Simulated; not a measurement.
**Te2Pt (1T monolayer): band gap by G0W0 on PBEsol**

Wanted: the fundamental gap of Te2Pt (1T monolayer) with a many-body correction, and what it costs.

Method: PBEsol, then G0W0 on it, plane waves, PAW.

### 1. The structure

The cell holds 3 atoms: 1 Pt and 2 Te. Cell: a = 4.020 Å, b = 4.020 Å, c = 32.800 Å, α = 90.0°, β = 90.0°, γ = 120.0°. Vacuum lies along c.

As a file:

```cif
data_structure
_symmetry_space_group_name_H-M 'P 1'
_symmetry_Int_Tables_number 1
_cell_length_a 4.0200
_cell_length_b 4.0200
_cell_length_c 32.8000
_cell_angle_alpha 90.000
_cell_angle_beta 90.000
_cell_angle_gamma 120.000
_cell_volume 459.05
loop_
_atom_site_label
_atom_site_type_symbol
_atom_site_fract_x
_atom_site_fract_y
_atom_site_fract_z
_atom_site_occupancy
Pt1 Pt 0.00000 0.00000 0.50000 1
Te2 Te 0.33333 0.66667 0.54238 1
Te3 Te 0.66667 0.33333 0.45762 1
```

The start is a generated structure, not a measured one. At the settings of the band run the largest force is still 0.05 eV/Å. Spin-orbit coupling is left out unless a step names it. The Coulomb interaction is cut off across the vacuum.

### 2. Relaxation

Gaps follow bond lengths, so the structure is brought to rest first.

This step: DFT, PBEsol-D3(BJ), plane waves, PAW; PAW set soft_1.

Contents of input.yaml:

```yaml
crystal:
  lattice:
    - [4.02, 0.0, 0.0]
    - [-2.01, 3.4814221232, 0.0]
    - [0.0, 0.0, 32.8]
  atoms:
    - { symbol: Pt, position: [0.0, 0.0, 0.5] }
    - { symbol: Te, position: [0.3333333333, 0.6666666667, 0.5423780488] }
    - { symbol: Te, position: [0.6666666667, 0.3333333333, 0.4576219512] }
  periodic: [true, true, false]
kpoints:
  mp_grid: { grid: [6, 6, 1] }
hamiltonian:
  xc: pbesol
  dispersion: d3bj
  pseudopotentials: { kind: paw, paw: { folder: soft_1 }, xc_functional: pbe }
scf:
  occupations: { method: fermi_dirac, width: 0.02 }
relax:
  f_tol: 0.01
  max_steps: 100
  cell: {}
```

On the command line:

```
> dft run input.yaml --threads 4 --pin off --max-ram 17510MiB --backend cpu --events-out ev --progress --plain --runs-dir out
```

Numbers of over 12 decimals in the logs are rounded to 6 here.

Output:

```text
Engine: dft, aarch64-unknown-linux-gnu
Pseudopotentials: kind: paw
Pseudopotential: Pt, paw, valence charge 18, recommended cutoff 420 eV (normal), soft_1/Pt.paw
Pseudopotential: Te, paw, valence charge 16, recommended cutoff 420 eV (normal), soft_1/Te.paw
Functional definition: PBEsol
  exchange = pbesol_x
  correlation = pbesol_c
Crystal: 3 atoms, lattice volume = 459.046 Å³
Basis set: ecut = 420 eV, 9001 PW (Γ), exchange–correlation on 54×54×450 points (8 copies of the dense FFT grid, shifted against one another)
Bands: 30, of which v1, the nominal top of the filled ones, is band 25 counted from 1 (24 counted from 0)
Symmetry: 12 space group operations
Space group: P-3m1 (ITA 164), of the structure as read, at distance tolerance 7.7e-5 Å
k-points: 7 of 36
Non-local potential: Pt, projectors of the file, l = 0: 3, l = 1: 2, l = 2: 2, l = 3: 1
Non-local potential: Te, projectors of the file, l = 0: 2, l = 1: 2, l = 2: 2, l = 3: 1
PAW form: soft (Blöchl's): semilocal exchange-correlation on the pseudo side does not see the compensation charge
PAW frozen core: Pt, regenerated for the run's functional, and the local potential with it (the file was generated under x = pbe(κ = 0.804, μ = 0.219515), c = pbe(β = 0.066725))
PAW frozen core: Te, regenerated for the run's functional, and the local potential with it (the file was generated under x = pbe(κ = 0.804, μ = 0.219515), c = pbe(β = 0.066725))
PAW one-centre angular grid: Pt, 590 points (default); XC on 64 Gauss nodes
PAW one-centre angular grid: Te, 590 points (default); XC on 64 Gauss nodes
Initial density: superposition of atomic densities (neutral atoms: chi_scale 0, normalization atom)
Initial wavefunctions: pseudopotential atomic-orbital guess
Functional: x = pbesol(κ = 0.804, μ = 0.123457), c = pbesol(β = 0.046)
SCF iter   1: F=—  HF=-26190.886834 eV  |F-HF|=—  |Δ(HF+E_count)|=         —  Δρ=2.44e-2  dr2=2.60e0  ethr=3.10e-3  ⟨swp⟩=18.7  Hψ=1600  notcnv=0
preconditioner: auto → Resta (q_TF=auto, 1.885 Å⁻¹)  ε∞=2.0  [insulator: Δε(μ)=1.341 eV  Ē_g=8.275 eV  σ=0.020 eV  W_gap=1.00  n_scr=48 (ndim 8)  ℏωp=8.1 eV  f_vac=0.787  D(μ)=0.00/eV (n_scr^D=0)  ε∞_Penn≈2.0  vacuum switching on, ρ_ref=5.0e-3 e/Å³]
SCF iter   2: F=—  HF=-26190.726852 eV  |F-HF|=—  |Δ(HF+E_count)|=   1.60e-1  Δρ=1.42e-2  dr2=2.10e0  ethr=3.10e-3  ⟨swp⟩=4.0  Hψ=569  notcnv=0  defer=7
SCF iter   3: F=—  HF=-26190.360101 eV  |F-HF|=—  |Δ(HF+E_count)|=   3.67e-1  Δρ=6.62e-3  dr2=1.08e-1  ethr=3.10e-3  ⟨swp⟩=3.1  Hψ=385  notcnv=0  defer=2
SCF iter   4: F=—  HF=-26190.332201 eV  |F-HF|=—  |Δ(HF+E_count)|=   2.79e-2  Δρ=1.02e-3  dr2=2.29e-3  ethr=2.16e-4  ⟨swp⟩=3.4  Hψ=435  notcnv=0  defer=3
SCF iter   5: F=—  HF=-26190.332403 eV  |F-HF|=—  |Δ(HF+E_count)|=   2.03e-4  Δρ=2.46e-4  dr2=2.26e-4  ethr=4.58e-6  ⟨swp⟩=3.1  Hψ=511  notcnv=0  defer=3
SCF iter   6: F=—  HF=-26190.332443 eV  |F-HF|=—  |Δ(HF+E_count)|=   3.95e-5  Δρ=6.69e-5  dr2=2.71e-5  ethr=4.52e-7  ⟨swp⟩=4.0  Hψ=514  notcnv=0  defer=3
SCF iter   7: F=—  HF=-26190.332427 eV  |F-HF|=—  |Δ(HF+E_count)|=   1.60e-5  Δρ=1.11e-5  dr2=1.03e-6  ethr=5.42e-8  ⟨swp⟩=3.4  Hψ=456  notcnv=0  defer=3
SCF iter   8: F=-26190.332428 eV  HF=-26190.332428 eV  |F-HF|=5.41e-9  |Δ(HF+E_count)|=   1.04e-6  Δρ=2.79e-6  dr2=5.38e-8  ethr=2.00e-10  ⟨swp⟩=8.1  Hψ=1050  notcnv=0
SCF 1 converged in 8 iterations: F = -26190.332428 eV  dr2 = 5.38e-8
  greatest PAW one-centre occupation: 1.000 electrons in one spin orbital (limit 2), on the Pt atom at site 0 (counted from 0), in its partial waves of l = 0
relax step   1: F+E_penalty+E_count = -26190.33242777 eV  Δ(F+E_penalty+E_count) = +0.000e0 eV  max|allowed force component| = 4.926e-1 eV/Å  Δτ_max = 0.0000 Å  P = -3.050 N/m  Ω = 459.046 Å³  fix = [c, alpha, beta]  reactions: c -0.000 N/m  (8 SCF iters, dr2 threshold 1.00e-7 eV, accepted)
[...]
relax step   2: F+E_penalty+E_count = -26190.15008616 eV  Δ(F+E_penalty+E_count) = +1.823e-1 eV  max|allowed force component| = 1.808e0 eV/Å  Δτ_max = 0.1436 Å  P = +4.755 N/m  Ω = 441.717 Å³  energy of the carried Pulay correction = +8.313e-4 eV  fix = [c, alpha, beta]  (7 SCF iters, dr2 threshold 3.00e-7 eV, rejected (line search))
[...]
relax step   3: F+E_penalty+E_count = -26190.39110753 eV  Δ(F+E_penalty+E_count) = -5.868e-2 eV  max|allowed force component| = 7.489e-2 eV/Å  Δτ_max = 0.0017 Å  P = -0.630 N/m  Ω = 443.162 Å³  energy of the carried Pulay correction = +7.608e-4 eV  fix = [c, alpha, beta]  reactions: c -0.000 N/m  (10 SCF iters, accepted)
[...]
relax step   4: F+E_penalty+E_count = -26190.39368909 eV  Δ(F+E_penalty+E_count) = -2.582e-3 eV  max|allowed force component| = 1.264e-2 eV/Å  Δτ_max = 0.0042 Å  P = +0.065 N/m  Ω = 438.362 Å³  energy of the carried Pulay correction = +9.960e-4 eV  fix = [c, alpha, beta]  reactions: c +0.000 N/m  (5 SCF iters, dr2 threshold 3.00e-7 eV, accepted)
[...]
relax step   5: F+E_penalty+E_count = -26190.39369640 eV  Δ(F+E_penalty+E_count) = -7.311e-6 eV  max|allowed force component| = 3.398e-4 eV/Å  Δτ_max = 0.0003 Å  P = -0.002 N/m  Ω = 438.684 Å³  energy of the carried Pulay correction = +9.801e-4 eV  fix = [c, alpha, beta]  reactions: c -0.000 N/m  (4 SCF iters, dr2 threshold 9.99e-9 eV, accepted)
[...]
relax step   6: F+E_penalty+E_count = -26190.39266563 eV  Δ(F+E_penalty+E_count) = +1.031e-3 eV  max|allowed force component| = 3.713e-5 eV/Å  Δτ_max = 0.0000 Å  P = +0.001 N/m  Ω = 438.684 Å³  fix = [c, alpha, beta]  reactions: c +0.000 N/m  stress off target by 6.10e-4 N/m on what of the cell is left free  SCF on the basis re-selected at this cell (its energy is not comparable with the rows above)  (7 SCF iters)
basis re-selected at this cell: Δ(F+E_penalty+E_count) = +1.031e-3 eV, ΔP = +0.002 N/m vs the last step (what re-selecting the basis moved, of the pressure what is left beyond the Pulay correction that the steps carried, after the strain that the cell walked since its last selection, with what the two solves' SCF thresholds leave and, on support functions, any second-order correction that the steps lacked; it is no m [...]
SCF converged after 7 iterations
Free energy (F): -26190.392666 eV
Harris-Foulkes:  -26190.392666 eV  (|F-HF|=3.64e-11)
Internal energy: -26190.392666 eV  (E = F + TS)
E sigma→0 (E₀):  -26190.392666 eV
Fermi energy:    -4.247525 eV
--- Per-component energies (eV) ---
  E_band       = -1599.696941
  E_kinetic    = 943.787258
  E_local      = -120035.465721  (includes V_loc(G=0)·N_el)
  E_nonlocal   = 343.057471
  E_hartree    = 59369.032471
  E_xc         = -474.812786
  E_vxc        = -475.674675  (∫ρ·V_xc dr)
  E_paw        = -18533.506470  (= ΣΔE_a)
  E_vpaw       = -1113.467372  (= ΣTr[D̂ρ^β])
  E_aug_tail   = 0.001268  (compensation charges beyond the density's cutoff)
  E_ewald      = 52197.356515
  E_disp       = -0.879324  (pairwise vdW)
  E_core_change = 1.036654  (= ΣΔE_core)
  E_smearing   = -0.000000  (= −TS)
  E_closure    = -0.000000  (closes the sum)
  Σ components = -26190.392666   (vs F -26190.392666, Δ=0.00e0)
--- Forces (eV/Å), atoms counted from 1 ---
  atom   1  Pt    -0.00000000     0.00000000     0.00000000
  atom   2  Te    -0.00000000    -0.00000000    -0.00003713
  atom   3  Te     0.00000000     0.00000000     0.00003713
  max |Σ_I F_I| component: 1.16e-18 eV/Å
--- 2D stress c σ (N/m, compression-positive) ---
        0.000610      -0.000000       0.000000
       -0.000000       0.000610       0.000000
        0.000000       0.000000       0.000000
  P = ½ c Tr σ = 0.0006 N/m
--- Relaxed structure (5 steps of the walk, 4 accepted, 1 SCFs on fresh bases) ---
  F+E_penalty+E_count = -26190.39266563 eV   max|allowed force component| = 3.713e-5 eV/Å   (the final SCF, on the basis selected at the relaxed cell)
  cell:  # Å, volume = 438.6842 Å³
    - [3.929830, 0, 0]
    - [-1.964915, 3.403332, 0]
    - [0, 0, 32.8]
  atoms:
    - { symbol: Pt, position: [0, 0, 0.5] }
    - { symbol: Te, position: [0.333333, 0.666667, 0.542465] }
    - { symbol: Te, position: [0.666667, 0.333333, 0.457535] }
```

Elapsed: 9.7 s, on 4 threads of Arm Neoverse V1, shared host; peak memory 0.73 GiB; 35 s of CPU time.

Relaxation path:

| step | energy less that of the first step (eV) | largest force component (eV/Å) | volume (Å³) |
| --- | --- | --- | --- |
| 1 | 0.0000 | 0.4926 | 459.05 |
| 2 | 0.1823 | 1.8080 | 441.72 |
| 3 | -0.0587 | 0.0749 | 443.16 |
| 4 | -0.0613 | 0.0126 | 438.36 |
| 5 | -0.0613 | 0.0003 | 438.68 |
| 6* | -0.0602 | 0.0000 | 438.68 |

Relaxation steps marked * repeat the geometry before them on a plane-wave basis chosen anew for their cell, so energy and pressure can jump there. Relaxation step 2 was tried and not accepted.

The run keeps the 12 symmetry operations that it works with, so distortions that break them were not tested.

| cell as run | before | after | change |
| --- | --- | --- | --- |
| a (Å) | 4.020 | 3.930 | -2.2 % |
| b (Å) | 4.020 | 3.930 | -2.2 % |

The relaxed structure:

```xyz
3
Lattice="3.9298 0.0000 0.0000 -1.9649 3.4033 0.0000 0.0000 0.0000 32.8000" Properties=species:S:1:pos:R:3
Pt    0.0000    0.0000   16.4000
Te    0.0000    2.2689   17.7929
Te    1.9649    1.1344   15.0071
```

### 3. Bands along the symmetry lines

The cheap functional maps the bands first; the places of the edges decide which points the dearer methods must see.

This step: DFT, PBEsol, plane waves, PAW; PAW set soft_1.

The cell differs from the one that the last finished run ended in (c 32.800 → 28.800 Å).

Contents of input.yaml:

```yaml
crystal:
  lattice:
    - [3.9298298494, 0.0, 0.0]
    - [-1.9649149247, 3.4033324822, 0.0]
    - [0.0, 0.0, 28.8]
  atoms:
    - { symbol: Pt, position: [0.0, 0.0, 0.5] }
    - { symbol: Te, position: [0.3333333333, 0.6666666667, 0.5483629656] }
    - { symbol: Te, position: [0.6666666667, 0.3333333333, 0.4516370344] }
  periodic: [true, true, false]
kpoints:
  mp_grid: { grid: [6, 6, 1] }
  band_path:
    path:
      - [0, 0, 0]
      - [0.5, 0, 0]
      - [0.3333333333333, 0.3333333333333, 0]
      - [0, 0, 0]
    npoints: 10
hamiltonian:
  xc: pbesol
  pseudopotentials: { kind: paw, paw: { folder: soft_1 }, xc_functional: pbe }
scf:
  occupations: { method: fermi_dirac, width: 0.02 }
  n_extra_bands: 5
output:
  eigenvalues: true
  forces: true
  stress: true
  write_density: true
  write_potential: true
  elf: true
  volumetric_format: npy
```

Output:

```text
[...]
Crystal: 3 atoms, lattice volume = 385.186 Å³
Basis set: ecut = 420 eV, 7609 PW (Γ), exchange–correlation on 54×54×400 points (8 copies of the dense FFT grid, shifted against one another)
Bands: 30, of which v1, the nominal top of the filled ones, is band 25 counted from 1 (24 counted from 0)
Symmetry: 12 space group operations
[...]
k-points: 7 of 36
[...]
SCF iter   1: F=—  HF=-26190.066351 eV  |F-HF|=—  |Δ(HF+E_count)|=         —  Δρ=2.66e-2  dr2=2.53e0  ethr=3.10e-3  ⟨swp⟩=17.3  Hψ=1564  notcnv=0
[...]
SCF iter   8: F=-26189.513334 eV  HF=-26189.513334 eV  |F-HF|=2.37e-8  |Δ(HF+E_count)|=   9.31e-7  Δρ=2.61e-6  dr2=2.03e-8  ethr=2.00e-10  ⟨swp⟩=25.0  Hψ=2264  notcnv=0
SCF 1 converged in 8 iterations: F = -26189.513334 eV  dr2 = 2.03e-8
[...]
NSCF: frozen V_eff on 31 k-points
WARN: The output density's exchange-correlation potential varies sharply where the density is thin. Do not read a vacuum level from v_tot or v_xc, or from such a field of the output density. On a cell that repeats whose density bears no net charge and no dipole along the vacuum's axis use v_es (v_loc + v_h of the components); under efield.dipole_correction with no amplitude use v_es + v_field, which holds any externa [...]
SCF converged after 8 iterations
Free energy (F): -26189.513334 eV
[...]
Internal energy: -26189.513334 eV  (E = F + TS)
E sigma→0 (E₀):  -26189.513334 eV
Fermi energy:    -4.247591 eV
[...]
--- Forces (eV/Å), atoms counted from 1 ---
  atom   1  Pt     0.00000000    -0.00000000     0.00000000
  atom   2  Te    -0.00000000     0.00000000     0.05303801
  atom   3  Te    -0.00000000     0.00000000    -0.05303801
  max |Σ_I F_I| component: 5.78e-19 eV/Å
--- 2D stress c σ (N/m, compression-positive) ---
        1.081074      -0.000000       0.000000
       -0.000000       1.081074       0.000000
        0.000000       0.000000       0.000000
  P = ½ c Tr σ = 1.0811 N/m
--- Band table (eV; the first three rows and the last of 7) ---
  k-point 0: bands = [... 21 lower, -6.8089, -5.5428, -4.6856, -4.6856, -2.2401, -2.2401, -0.8398 (-0.8408°), -0.7200, ... 1 higher]
  k-point 1: bands = [... 21 lower, -7.3015, -5.5247, -5.1351, -4.9987, -3.7463, -2.5884, -0.2405, -0.1250, ... 1 higher]
  k-point 2: bands = [... 21 lower, -7.7489, -6.8127, -6.0338, -5.8302, -3.5048, -2.6528, -1.3512, 0.5199, ... 1 higher]
  k-point 6: bands = [... 21 lower, -8.0420, -7.4836, -6.4959, -6.4959, -3.7171, -3.7171, -0.3516, 1.8436, ... 1 higher]
  ° read free of the cell's end (the report's vacuum.weakly_bound_levels)
```

It took 3.9 s on 4 threads; peak memory 0.68 GiB.

This step gave:

```
filled bands                    : 25
gap                             : 0.6119 eV
valence top at                  : Γ
conduction bottom at            : k = (0.233, 0.233, 0.000)
least direct gap                : 1.164 eV
cell height                     : 28.80 Å
thickness between outer atoms   : 2.786 Å
ionisation potential (top face) : 4.685 eV
electron affinity (top face)    : 4.074 eV
```

The gap is indirect, with the least direct gap 0.55 eV higher.

The electronic bands at the labelled points (eV, zero at the top of the highest nominally filled band):

| point | band 22 | band 23 | band 24 | band 25 | band 26 | band 27 | band 28 | band 29 |
| --- | --- | --- | --- | --- | --- | --- | --- | --- |
| Γ | -2.12 | -0.86 | 0.00 | 0.00 | 2.45 | 2.45 | 3.85 | 3.97 |
| halfway | -2.94 | -1.39 | -0.77 | -0.64 | 0.75 | 2.01 | 3.88 | 4.88 |
| M | -3.12 | -2.79 | -2.18 | -1.87 | 1.66 | 2.10 | 3.12 | 4.84 |
| halfway | -3.21 | -3.06 | -1.78 | -1.75 | 1.10 | 1.49 | 3.96 | 5.92 |
| K | -3.36 | -2.80 | -1.81 | -1.81 | 0.97 | 0.97 | 4.33 | 6.53 |
| halfway | -3.07 | -1.50 | -1.49 | -0.45 | 0.91 | 1.33 | 4.81 | 5.03 |
| Γ | -2.12 | -0.86 | 0.00 | 0.00 | 2.45 | 2.45 | 3.85 | 3.97 |

ELF in the ca plane at fractional y = 0.000, with atoms of Pt within 0.2 Å of it. It is the smooth field of the valence electrons, not physical close to the nuclei.

Ten even steps from '0' (0.00) to '9' (0.69), each cell a mean:
```
00000000000000000002347888743200000000000000
00000000000000000123444676444321000000000000
00000000000000012456665444566654210000000000
00000000000000136888776434677888631000000000
00000000000001258998766323667899852100000000
00000000000000247998776434677899742000000000
00000000000000124677776444677776421000000000
00000000000000001234554565455432100000000000
00000000000000000012345787543210000000000000
00000000000000000001358888853100000000000000
```
Columns run along c (16.0 Å, from fractional 0.20 to 0.75 of the cell), rows up along a (3.9 Å). Atoms in or near the plane, at fractional coordinates: Pt at (0.50, 0.00).

Electrostatic potential energy in the ca plane at fractional y = 0.000, with atoms of Pt within 0.2 Å of it. With pseudopotentials it is smooth inside the atoms' cores, unlike the true potential.

Values in eV, 6 rows by 16 columns, each cell a mean:
```
  0   0   0   0   0   0  -1  -5 -37 -31  -3  -1   0   0   0   0
  0   0   0   0   0   0  -2  -5 -12 -10  -4  -1   0   0   0   0
  0   0   0   0   0   0  -3 -10  -4  -6  -9  -2   0   0   0   0
  0   0   0   0   0   0  -3  -8  -5  -5  -8  -2   0   0   0   0
  0   0   0   0   0   0  -1  -4 -21 -16  -3  -1   0   0   0   0
  0   0   0   0   0   0  -1  -5 -39 -34  -3   0   0   0   0   0
```
Columns run along c (16.0 Å, from fractional 0.20 to 0.75 of the cell; values clipped at the 3rd and 97th percentile), rows up along a (3.9 Å). Atoms in or near the plane, at fractional coordinates: Pt at (0.50, 0.00).

[end of part 1 of 2]

[Paths, hosts, dates, memory and timing lines, banners, echoed tables and standing remarks are left out of the program output.]

[Logs are printed without paths, hosts, clocks, repeated set-up lines and the standing remarks that a program may print on its own settings, such as how far it seeks lower states.]

[Runs of the session that timed out or met a known fault of the program may be left out.]

[Cells called generated may have been cut or substituted from an entry of the Crystallography Open Database or the Materials Project.]

[Hosts, paths, dates, database ids (printed as entryN), source tags and the programs' standing remarks are cut or masked in the printed files.]
